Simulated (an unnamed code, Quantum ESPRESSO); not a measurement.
# 1T-SiS2, 1 layer in an electric field, part 2 of 6

How does 1T-SiS2, 1 layer respond to a gate-like field without added charge?

Quantum ESPRESSO 7.5; plane-wave DFT, PBEsol, GBRV ultrasoft pseudopotentials; geometry and cross-check by the unnamed code with PAW datasets.

So far: The starting structure; Geometry from the unnamed code.

## Step 3: Self-consistent run: no field

The zero-field run is the reference. tefield and dipfield are on already, so that all runs share k-points and boundary.

Level of this step: plane-wave DFT, PBEsol, GBRV ultrasoft pseudopotentials (Quantum ESPRESSO 7.5).

Contents of f0.in:

```
&control
  prefix = 'f0'
  outdir = './out'
  pseudo_dir = './pseudo'
  calculation = 'scf'
  tprnfor = .true.
  tefield = .true.
  dipfield = .true.
/
&system
  ibrav = 0
  nat = 3
  ntyp = 2
  ecutwfc = 40
  ecutrho = 200
  occupations = 'smearing'
  smearing = 'fd'
  degauss = 0.004
  edir = 3
  emaxpos = 0.97
  eopreg = 0.04
  eamp = 0.0
/
&electrons
  conv_thr = 1e-09
  mixing_beta = 0.4
  electron_maxstep = 120
  mixing_mode = 'plain'
/
ATOMIC_SPECIES
  S   32.0600  s_pbesol_v1.4.uspp.F.UPF
  Si  28.0850  si_pbesol_v1.uspp.F.UPF
CELL_PARAMETERS angstrom
  3.29997750941526 0.00000000000000 0.00000000000000
  -1.64998875470763 2.85786435507092 -0.00000000000000
  0.00000000000000 -0.00000000000000 18.78885438200000
ATOMIC_POSITIONS crystal
  S   0.666666666667 0.333333333333 0.429540615347
  Si  -0.000000000000 0.000000000000 0.499999970575
  S   0.333333333333 0.666666666667 0.570459414078
K_POINTS automatic
  12 12 1 0 0 0
```

The run is started by

```sh
$ OMP_NUM_THREADS=1 mpirun -n 2 pw.x -nk 2 -in f0.in > f0.out
```

Output:

```text
Program PWSCF v.7.5 starts
[citation notice left out]

     Parallel version (MPI & OpenMP), running on       2 processor cores
     Number of MPI processes:                 2
     Threads/MPI process:                     1

     MPI processes distributed on     1 nodes
[...]
Current dimensions of program PWSCF are:
     Max number of different atomic species (ntypx) = 10
     Max number of k-points (npk) =  40000
     Max angular momentum in pseudopotentials (lmaxx) =  4
     Presently no symmetry can be used with electric field

     K-points division:     npool     =       2
     Subspace diagonalization in iterative solution of the eigenvalue problem:
     a serial algorithm will be used

     G-vector sticks info
     --------------------
     sticks:   dense  smooth     PW     G-vecs:    dense   smooth      PW
     Sum         535     433    151                56961    41051    7985

     Using Slab Decomposition

     bravais-lattice index     =            0
     lattice parameter (alat)  =       6.2361  a.u.
     unit-cell volume          =    1195.7751 (a.u.)^3
     number of atoms/cell      =            3
     number of atomic types    =            2
     number of electrons       =        16.00
     number of Kohn-Sham states=           12
     kinetic-energy cutoff     =      40.0000  Ry
     charge density cutoff     =     200.0000  Ry
     scf convergence threshold =      1.0E-09
     mixing beta               =       0.4000
     number of iterations used =            8  plain     mixing
     Exchange-correlation= SLA  PW   PSX  PSC
                           (   1   4  10   8   0   0   0)

     celldm(1)=   6.236054  celldm(2)=   0.000000  celldm(3)=   0.000000
     celldm(4)=   0.000000  celldm(5)=   0.000000  celldm(6)=   0.000000

     crystal axes: (cart. coord. in units of alat)
               a(1) = (   1.000000   0.000000   0.000000 )
               a(2) = (  -0.500000   0.866025  -0.000000 )
               a(3) = (   0.000000  -0.000000   5.693631 )

     reciprocal axes: (cart. coord. in units 2 pi/alat)
               b(1) = (  1.000000  0.577350  0.000000 )
               b(2) = ( -0.000000  1.154701  0.000000 )
               b(3) = ( -0.000000  0.000000  0.175635 )

     PseudoPot. # 1 for S  read from file:
     ./pseudo/s_pbesol_v1.4.uspp.F.UPF
     Pseudo is Ultrasoft + core correction, Zval =  6.0
     Generated by new atomic code, or converted to UPF format
     Using radial grid of  907 points,  6 beta functions with:
                l(1) =   0
                l(2) =   0
                l(3) =   1
                l(4) =   1
                l(5) =   2
                l(6) =   2
     Q(r) pseudized with  8 coefficients,  rinner =    1.300   1.300   1.300
                                                       1.300   1.300

     PseudoPot. # 2 for Si read from file:
     ./pseudo/si_pbesol_v1.uspp.F.UPF
     Pseudo is Ultrasoft + core correction, Zval =  4.0
     Generated by new atomic code, or converted to UPF format
     Using radial grid of  899 points,  6 beta functions with:
                l(1) =   0
                l(2) =   0
                l(3) =   1
                l(4) =   1
                l(5) =   2
                l(6) =   2
     Q(r) pseudized with  8 coefficients,  rinner =    0.900   0.900   0.900
                                                       0.900   0.900

     atomic species   valence    mass     pseudopotential
     S                 6.00    32.06000     S ( 1.00)
     Si                4.00    28.08500     Si( 1.00)

     No symmetry found

   Cartesian axes

     site n.     atom                  positions (alat units)
         1        S      tau(   1) = (   0.5000000   0.2886751   2.4456458  )
         2        Si     tau(   2) = (   0.0000000   0.0000000   2.8468154  )
         3        S      tau(   3) = (  -0.0000000   0.5773503   3.2479854  )

     number of k points=    74  Fermi-Dirac smearing, width (Ry)=  0.0040
                       cart. coord. in units 2pi/alat
        k(    1) = (   0.0000000   0.0000000   0.0000000), wk =   0.0138889
        k(    2) = (   0.0000000   0.0962250   0.0000000), wk =   0.0277778
        k(    3) = (   0.0000000   0.1924501   0.0000000), wk =   0.0277778
        k(    4) = (   0.0000000   0.2886751   0.0000000), wk =   0.0277778
        k(    5) = (   0.0000000   0.3849002   0.0000000), wk =   0.0277778
        k(    6) = (   0.0000000   0.4811252   0.0000000), wk =   0.0277778
        k(    7) = (   0.0000000  -0.5773503   0.0000000), wk =   0.0138889
        k(    8) = (   0.0833333   0.0481125   0.0000000), wk =   0.0277778
        k(    9) = (   0.0833333   0.1443376   0.0000000), wk =   0.0277778
        k(   10) = (   0.0833333   0.2405626   0.0000000), wk =   0.0277778
[...]
k(   74) = (  -0.5000000  -0.8660254   0.0000000), wk =   0.0138889

     Dense  grid:    56961 G-vectors     FFT dimensions: (  30,  30, 160)

     Smooth grid:    41051 G-vectors     FFT dimensions: (  25,  25, 144)

     Initial potential from superposition of free atoms

     starting charge      15.9993, renormalised to      16.0000

     negative rho (up, down):  3.665E-04 0.000E+00

     Adding external electric field

     Computed dipole along edir(3) :
        Dipole               -0.0000 Ry au,         -0.0000 Debye
        Dipole field         -0.0000 Ry au,

        Potential amp.        0.0000 Ry
        Total length         34.0856 bohr

     Starting wfcs are   12 randomized atomic wfcs

     Self-consistent Calculation

     iteration #  1     ecut=    40.00 Ry     beta= 0.40
     Davidson diagonalization with overlap
     ethr =  1.00E-02,  avg # of iterations =  4.0

     Threshold (ethr) on eigenvalues was too large:
     Diagonalizing with lowered threshold

     Davidson diagonalization with overlap
     ethr =  4.05E-04,  avg # of iterations =  4.6

     negative rho (up, down):  3.606E-04 0.000E+00

     Adding external electric field

     Computed dipole along edir(3) :
        Dipole                0.0001 Ry au,          0.0002 Debye
        Dipole field          0.0000 Ry au,

        Potential amp.       -0.0000 Ry
        Total length         34.0856 bohr

     total energy              =     -57.71808419 Ry
     estimated scf accuracy    <       0.06649769 Ry

     iteration #  2     ecut=    40.00 Ry     beta= 0.40
[...]
negative rho (up, down):  3.697E-04 0.000E+00

[...]
Dipole               -0.0001 Ry au,         -0.0003 Debye
[...]
total energy              =     -57.71952857 Ry
     estimated scf accuracy    <       0.01247226 Ry

     iteration #  3     ecut=    40.00 Ry     beta= 0.40
[...]
negative rho (up, down):  3.736E-04 0.000E+00

[...]
Dipole                0.0002 Ry au,          0.0006 Debye
[...]
total energy              =     -57.72139734 Ry
     estimated scf accuracy    <       0.00145285 Ry

     iteration #  4     ecut=    40.00 Ry     beta= 0.40
[...]
c_bands:  1 eigenvalues not converged
[...]
negative rho (up, down):  3.769E-04 0.000E+00

[...]
Dipole               -0.0009 Ry au,         -0.0022 Debye
[...]
total energy              =     -57.72154746 Ry
     estimated scf accuracy    <       0.00035987 Ry

     iteration #  5     ecut=    40.00 Ry     beta= 0.40
[...]
negative rho (up, down):  3.787E-04 0.000E+00

[...]
Dipole                0.0014 Ry au,          0.0036 Debye
[...]
total energy              =     -57.72160941 Ry
     estimated scf accuracy    <       0.00003774 Ry

     iteration #  6     ecut=    40.00 Ry     beta= 0.40
[...]
negative rho (up, down):  3.796E-04 0.000E+00

[...]
Dipole               -0.0002 Ry au,         -0.0005 Debye
[...]
total energy              =     -57.72162610 Ry
     estimated scf accuracy    <       0.00000575 Ry

     iteration #  7     ecut=    40.00 Ry     beta= 0.40
[...]
negative rho (up, down):  3.800E-04 0.000E+00

[...]
Dipole                0.0000 Ry au,          0.0001 Debye
[...]
total energy              =     -57.72162427 Ry
     estimated scf accuracy    <       0.00001144 Ry

     iteration #  8     ecut=    40.00 Ry     beta= 0.40
[...]
negative rho (up, down):  3.802E-04 0.000E+00

[...]
Dipole                0.0000 Ry au,          0.0000 Debye
[...]
total energy              =     -57.72162580 Ry
     estimated scf accuracy    <       0.00000025 Ry

     iteration #  9     ecut=    40.00 Ry     beta= 0.40
[...]
negative rho (up, down):  3.803E-04 0.000E+00

[...]
Dipole               -0.0000 Ry au,         -0.0000 Debye
[...]
total energy              =     -57.72162600 Ry
     estimated scf accuracy    <       0.00000009 Ry

     iteration # 10     ecut=    40.00 Ry     beta= 0.40
[...]
negative rho (up, down):  3.804E-04 0.000E+00

[...]
Dipole               -0.0000 Ry au,         -0.0000 Debye
[...]
total energy              =     -57.72162597 Ry
     estimated scf accuracy    <       0.00000007 Ry

     iteration # 11     ecut=    40.00 Ry     beta= 0.40
[...]
negative rho (up, down):  3.804E-04 0.000E+00

[...]
Dipole               -0.0000 Ry au,         -0.0000 Debye
[...]
total energy              =     -57.72162598 Ry
     estimated scf accuracy    <          1.3E-09 Ry

     iteration # 12     ecut=    40.00 Ry     beta= 0.40
[...]
negative rho (up, down):  3.805E-04 0.000E+00

[...]
Dipole               -0.0000 Ry au,         -0.0000 Debye
[...]
End of self-consistent calculation

          k = 0.0000 0.0000 0.0000 (  5159 PWs)   bands (ev):

   -17.8362 -15.2307  -8.0467  -3.7507  -3.0684  -3.0684  -3.0047  -3.0047
     1.1609   1.8014   2.5220   2.5220

          k = 0.0000 0.0962 0.0000 (  5125 PWs)   bands (ev):

   -17.7331 -15.1582  -7.9985  -4.1479  -3.6758  -3.6093  -3.2174  -2.6846
     1.4584   2.2008   2.6535   2.7251

          k = 0.0000 0.1925 0.0000 (  5105 PWs)   bands (ev):

   -17.4276 -14.9530  -7.9182  -5.6857  -4.2374  -4.1701  -3.5839  -2.6365
     0.9756   2.7751   3.2706   3.5580

          k = 0.0000 0.2887 0.0000 (  5129 PWs)   bands (ev):

   -16.9333 -14.6593  -8.2097  -6.8948  -5.1176  -4.8015  -3.4875  -2.7945
     0.1489   2.8572   3.4923   3.8760

          k = 0.0000 0.3849 0.0000 (  5107 PWs)   bands (ev):

   -16.2820 -14.3828  -9.2341  -7.4906  -5.5197  -5.2353  -3.4629  -3.0060
    -0.5944   2.6046   3.0257   4.2124

          k = 0.0000 0.4811 0.0000 (  5105 PWs)   bands (ev):

   -15.5520 -14.3238 -10.1007  -8.0893  -5.5057  -5.3368  -3.5663  -3.1667
    -1.1195   2.4935   2.6655   4.1775

[...]
the Fermi energy is    -1.9460 ev

!    total energy              =     -57.72162598 Ry
     estimated scf accuracy    <          5.9E-10 Ry
     smearing contrib. (-TS)   =      -0.00000004 Ry
     internal energy E=F+TS    =     -57.72162594 Ry

     The total energy is F=E-TS. E is the sum of the following terms:
     one-electron contribution =    -322.37579636 Ry
     hartree contribution      =     164.32061683 Ry
     xc contribution           =     -21.10086455 Ry
     ewald contribution        =     121.43441814 Ry
     electric field correction =       0.00000000 Ry

     convergence has been achieved in  12 iterations

     negative rho (up, down):  3.805E-04 0.000E+00

     Forces acting on atoms (cartesian axes, Ry/au):

     atom    1 type  1   force =    -0.00000000    0.00000004    0.00668510
     atom    2 type  2   force =    -0.00000001   -0.00000001    0.00000065
     atom    3 type  1   force =     0.00000001   -0.00000003   -0.00668576

     Total force =     0.009455     Total SCF correction =     0.000062

[...]
=------------------------------------------------------------------------------=
   JOB DONE.
=------------------------------------------------------------------------------=
```

Numbers from this step:

| Property | Result |
| --- | --- |
| free energy | -785.3427 eV |
| Fermi energy | -1.946 eV |
| dipole along the normal | 0 e·Å |
| valence top, on the run's zero | -2.637 eV |
| conduction bottom, on the run's zero | -1.311 eV |
| gap by band count | 1.325 eV |

The run needed 12 iterations to bring the estimated error under 1e-09 Ry; the largest force on any atom, held or free, is 0.17 eV/Å.

## Step 4: Potential by pp.x

plot_num = 11 writes the bare and Hartree potential. It leaves out exchange and correlation, which fade slowly, so it flattens close to the surface.

Contents of f0.pot.in:

```
&inputpp
  prefix = 'f0'
  outdir = './out'
  filplot = 'f0.pot.dat'
  plot_num = 11
/
```

The run is started by

```sh
$ OMP_NUM_THREADS=1 mpirun -n 2 pp.x -in f0.pot.in > f0.pot.out
```

Read from the output:

| Quantity | Value |
| --- | --- |
| slope of the potential above | 2.17e-5 eV/Å |
| upper vacuum line continued to the top atoms, over the valence top | 6.497 eV |
| slope of the potential below | -1.51e-5 eV/Å |
| lower vacuum line continued to the bottom atoms, over the valence top | 6.497 eV |
| vacuum level at the upper face over the valence top of the mesh | 6.497 eV |
| vacuum level at the lower face over the valence top of the mesh | 6.497 eV |

The vacuum is flat to 0.1 meV/Å, so its level is well defined. Inside the slab the curve depends on the local part of the pseudopotentials; only the vacuum level has a meaning of its own.

(Continued in part 3 of 6.)

[Logs are printed without paths, hosts, clocks, repeated set-up lines and the standing remarks that a program may print on its own settings, such as how far it seeks lower states.]

[Hosts, paths, dates, database ids (printed as entryN), source tags and the programs' standing remarks are cut or masked in the printed files.]

[Maps of the electrostatic potential energy from the unnamed code leave out the sawtooth potential of an applied field or a dipole correction, so their vacuum need not be flat; planar profiles and work functions include it.]
